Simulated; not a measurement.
# Ge_Ga (+1) in a 54-atom cell of GaN (F-43m)

Aim: the structure, spin and electronic states of Ge_Ga in GaN (F-43m) with charge +1. The model is a cell of 54 host atoms with 1 Ga taken out and 1 Ge put in.

Main program and level: unnamed code; plane-wave PAW DFT, r2SCAN and HSE06; relaxation and single points of a defect supercell at fixed charge in a uniform background.

Report form: the programs' logs are mostly left out.

**1. The structure**

The cell holds 54 atoms: 26 Ga, 27 N and 1 Ge. Cell: a = 9.542 Å, b = 9.542 Å, c = 9.542 Å, α = 60.0°, β = 60.0°, γ = 60.0°. It derives from GaN (space group F-43m). Nearest the centre at fractional (0.333, 0.667, 0.667): Ge35 at 0.00 Å, N36 at 1.95 Å, N34 at 1.95 Å, N30 at 1.95 Å, N18 at 1.95 Å, Ga13 at 3.18 Å, Ga5 at 3.18 Å, Ga23 at 3.18 Å. The cell carries charge +1.

Coordinates:

```xyz
54
Lattice="0.0000 6.7473 6.7473 6.7473 0.0000 6.7473 6.7473 6.7473 0.0000" Properties=species:S:1:pos:R:3 pbc="T T T"
Ga    0.0000    0.0000    0.0000
N     1.1245    1.1245    1.1245
Ga    2.2491    2.2491    0.0000
N     3.3736    3.3736    1.1245
Ga    4.4982    4.4982    0.0000
N     5.6227    5.6227    1.1245
Ga    2.2491    0.0000    2.2491
N     3.3736    1.1245    3.3736
Ga    4.4981    2.2491    2.2491
N     5.6228    3.3736    3.3736
Ga    6.7473    4.4982    2.2491
N     7.8719    5.6227    3.3736
Ga    4.4982    0.0000    4.4982
N     5.6227    1.1245    5.6227
Ga    6.7473    2.2491    4.4982
N     7.8719    3.3736    5.6227
Ga    8.9964    4.4982    4.4982
N    10.1209    5.6227    5.6227
Ga    0.0000    2.2491    2.2491
N     1.1245    3.3736    3.3736
Ga    2.2491    4.4981    2.2491
N     3.3736    5.6228    3.3736
Ga    4.4982    6.7473    2.2491
N     5.6227    7.8719    3.3736
Ga    2.2491    2.2491    4.4981
N     3.3736    3.3736    5.6228
Ga    4.4981    4.4981    4.4981
N     5.6228    5.6228    5.6228
Ga    6.7473    6.7473    4.4981
N     7.8719    7.8719    5.6228
Ga    4.4982    2.2491    6.7473
N     5.6227    3.3736    7.8719
Ga    6.7473    4.4981    6.7473
N     7.8719    5.6228    7.8719
Ge    8.9964    6.7473    6.7473
N    10.1209    7.8719    7.8719
Ga    0.0000    4.4982    4.4982
N     1.1245    5.6227    5.6227
Ga    2.2491    6.7473    4.4982
N     3.3736    7.8719    5.6227
Ga    4.4982    8.9964    4.4982
N     5.6227   10.1209    5.6227
Ga    2.2491    4.4982    6.7473
N     3.3736    5.6227    7.8719
Ga    4.4981    6.7473    6.7473
N     5.6228    7.8719    7.8719
Ga    6.7473    8.9964    6.7473
N     7.8719   10.1209    7.8719
Ga    4.4982    4.4982    8.9964
N     5.6227    5.6227   10.1209
Ga    6.7473    6.7473    8.9964
N     7.8719    7.8719   10.1209
Ga    8.9964    8.9964    8.9964
N    10.1209   10.1209   10.1209
```

Known beforehand: the electronic dielectric constant, 6.00, and the static one, 10.56, computed on the host (DFPT, PBEsol).

The cell's shortest repeat is 9.5 Å.

**2. Geometry, r2SCAN**

Each atom starts 0.05 Å or so off its site in a random direction: a symmetric start keeps its symmetry, and would miss off-centre moves and Jahn–Teller distortions. Forces are taken on a 2×2×2 shifted mesh. The cell holds 1 electron fewer than the neutral one, with a uniform background that keeps it neutral on the whole.

qp1.relax/input.yaml reads:

```yaml
crystal:
  lattice:
    - [0.0, 2.24909695, 2.24909695]
    - [2.24909695, 0.0, 2.24909695]
    - [2.24909695, 2.24909695, 0.0]
  atoms:
    - { symbol: Ga, position: [0.0, 0.0, 0.0] }
    - { symbol: "N", position: [0.25, 0.25, 0.25] }
  supercell: [3, 3, 3]
  defects: [{ substitution: { at: 34, symbol: Ge } }]
total_charge: 1
basis:
  ecutwfc: 500
  xc_grid: 2
hamiltonian:
  xc: r2scan
  pseudopotentials: { kind: paw, paw: { folder: soft_1 } }
kpoints:
  mp_grid: { grid: [2, 2, 2], shift: [0.5, 0.5, 0.5] }
scf:
  occupations: { method: fixed }
  max_iter: 80
output:
  forces: true
  charged_corrections:
    epsilon: 6.0
    static_epsilon: 10.56
    defect_position: [0.333333, 0.666667, 0.666667]
relax:
  f_tol: 0.02
  max_steps: 60
  random_displacement: { amplitude: 0.05, seed: 7186 }
checkpoint:
  write: "../qp1.relax.run"
  compress: false
  write_wavefunctions: true
  write_every: 100000
```

Command:

```sh
dft run input.yaml --threads 32 --pin off --max-ram 84787MiB --backend cuda --events-out ev --progress --plain --runs-dir out --max-vram 78GiB
```

Elapsed: 6.1 s, on 1 × NVIDIA GB200 with 32 threads of Arm Neoverse V2, shared host; peak memory 2.3 GiB; 22 s of CPU time.

The steps of the relaxation:

```csv
step,energy less that of the first step (eV),largest force component (eV/Å)
1,0.0000,2.1994
2,-1.3845,1.3058
3,-1.8203,0.0658
4,-1.8211,0.0032
```

The atoms that moved most (Å, from the sites as typed, ahead of the random displacement, the mean shift of all atoms taken out):

```
atom      dx      dy      dz  length
 N18  -0.035   0.035   0.035   0.061
 N34   0.035   0.035  -0.035   0.061
 N36  -0.035  -0.035  -0.035   0.061
 N30   0.035  -0.035   0.035   0.061
Ga17  -0.018  -0.010  -0.010   0.023
Ga33  -0.010  -0.010  -0.018   0.022
Ga29  -0.010  -0.018  -0.010   0.022
Ga13   0.010   0.018  -0.010   0.022
```

The largest force component ends at 0.0032 eV/Å, within the tolerance of 0.02 eV/Å. The energy fell by 1.82 eV, counted from the randomly displaced start.

Neighbours of Ge35 at the end:

```csv
atom,distance (Å)
N30,1.887
N34,1.887
N18,1.887
N36,1.887
Ga47,3.195
Ga25,3.195
Ga51,3.195
Ga5,3.195
Ga31,3.195
Ga29,3.195
Ga21,3.195
Ga13,3.195
Ga33,3.195
Ga53,3.195
Ga23,3.195
Ga17,3.195
```

**3. Single point**

This run also reports how far each state near the gap is spread.

qp1.semi/input.yaml reads:

```yaml
crystal:
  checkpoint: "../qp1.relax.run"
  host: checkpoint
total_charge: 1
basis:
  ecutwfc: 500
  xc_grid: 2
hamiltonian:
  xc: r2scan
  pseudopotentials: { kind: paw, paw: { folder: soft_1 } }
kpoints:
  mp_grid: { grid: [2, 2, 2], shift: [0.5, 0.5, 0.5] }
scf:
  occupations: { method: fixed }
  max_iter: 80
output:
  forces: true
  charged_corrections:
    epsilon: 6.0
    static_epsilon: 10.56
    defect_position: [0.333333, 0.666667, 0.666667]
  eigenvalues: true
  eigenstates: { localisation: true }
checkpoint:
  read: "../qp1.relax.run"
  write: "../qp1.semi.run"
  compress: false
  write_wavefunctions: false
  write_every: 100000
```

The job ended after 2.2 s (1 × NVIDIA GB200 with 32 threads; peak memory 1.6 GiB; 14 s of CPU time).

States next to the filling edge at the first k-point, on the run's own zero (eigenstates.tsv). The participation number counts the atoms that a state is spread over, of 54; bands count from 0.

| spin | band | energy (eV) | occupation | participation | largest share on | share |
| --- | --- | --- | --- | --- | --- | --- |
| both | 237 | 8.696 | 2.00 | 28.9 | N38 | 0.07 |
| both | 238 | 8.710 | 2.00 | 30.6 | N6 | 0.05 |
| both | 239 | 8.930 | 2.00 | 35.5 | N20 | 0.04 |
| both | 240 | 8.930 | 2.00 | 35.5 | N38 | 0.04 |
| both | 241 | 9.395 | 2.00 | 32.8 | N2 | 0.05 |
| both | 242 | 9.395 | 2.00 | 32.8 | N44 | 0.05 |
| both | 243 | 12.231 | 0.00 | 51.8 | Ge35 | 0.03 |
| both | 244 | 13.902 | 0.00 | 38.7 | Ge35 | 0.08 |
| both | 245 | 14.034 | 0.00 | 46.4 | Ge35 | 0.05 |
| both | 246 | 14.035 | 0.00 | 46.4 | Ge35 | 0.05 |
| both | 247 | 14.076 | 0.00 | 48.4 | N36 | 0.04 |

Under r2SCAN at the first k-point of a 2×2×2 shifted mesh, the highest filled state is spread over 33 of 54 atoms, and the lowest empty one, 2.84 eV above it, is spread over 52 of 54 atoms.

**4. Single point, HSE06**

Exact exchange opens the gap and lessens the self-interaction that spreads bound carriers; this run is a single point, since a relaxation would cost many times more. This run also reports how far each state near the gap is spread.

qp1.hybm/input.yaml, as its differences from qp1.semi/input.yaml of step 3:

```diff
@@ -5,6 +5,6 @@
 basis:
-  ecutwfc: 500
+  ecutwfc: 420
   xc_grid: 2
 hamiltonian:
-  xc: r2scan
+  xc: hse06
   pseudopotentials: { kind: paw, paw: { folder: soft_1 } }
@@ -24,4 +24,3 @@
 checkpoint:
-  read: "../qp1.relax.run"
-  write: "../qp1.semi.run"
+  write: "../qp1.hybm.run"
   compress: false
```

The job ended after 16 s (1 × NVIDIA GB200 with 32 threads; peak memory 3.4 GiB; 82 s of CPU time).

Under HSE06 at a 2×2×2 shifted mesh the largest force component on this structure is 0.05 eV/Å.

Under HSE06 at the first k-point of a 2×2×2 shifted mesh, the highest filled state is spread over 33 of 54 atoms, and the lowest empty one, 3.65 eV above it, is spread over 52 of 54 atoms.

**5. Outcome**

```yaml
charge: +1
total_moment: none, the run has no spin polarisation
energy_gained_in_the_first_finished_relaxation_of_this_state_as_set_up: 1.82 eV, from the randomly displaced start
largest_displacement_from_the_ideal_sites_r2scan: 0.06 Å
neighbours_of_ge35_r2scan: N 1.89, N 1.89, N 1.89, N 1.89, Ga 3.19, Ga 3.19, Ga 3.19, Ga 3.19, Ga 3.19, Ga 3.19, Ga 3.19, Ga 3.19, Ga 3.19, Ga 3.19 Å
move_of_ge35_off_its_site: 0.00 Å
highest_filled_state_at_the_first_k_point_r2scan_2x2x2_shifted_mesh: spread over 33 of 54 atoms
lowest_empty_state_at_the_first_k_point_r2scan_2x2x2_shifted_mesh: 2.84 eV above it, spread over 52 of 54 atoms
highest_filled_state_at_the_first_k_point_hse06_2x2x2_shifted_mesh: spread over 33 of 54 atoms
lowest_empty_state_at_the_first_k_point_hse06_2x2x2_shifted_mesh: 3.65 eV above it, spread over 52 of 54 atoms
```

At charge +1 the cell relaxes by 1.82 eV from its start (a figure that depends in part on that start) in its first finished relaxation; after the last one (r2SCAN) atoms stand up to 0.06 Å from the ideal sites; at the first k-point (r2SCAN, 2×2×2 shifted mesh) the highest filled state is spread over 33 of 54 atoms and the lowest empty one lies 2.84 eV above it. The energy fell by 1.821 eV from the randomly displaced start; against the sites as typed, N18 ends farthest off, by 0.06 Å, once the mean shift is taken out. What this leaves open (r2SCAN results): r2SCAN makes the gap too small and tends to spread out bound carriers.

[Logs are printed without paths, hosts, clocks, repeated set-up lines and the standing remarks that a program may print on its own settings, such as how far it seeks lower states.]

[Hosts, paths, dates, database ids (printed as entryN), source tags and the programs' standing remarks are cut or masked in the printed files.]

[A defect's name tells the site on which it was built; relaxed atoms can leave that site.]

[For some hosts the program warned that the k-mesh of the response run may be too coarse for force constants and the static dielectric constant; such warnings are not shown here.]
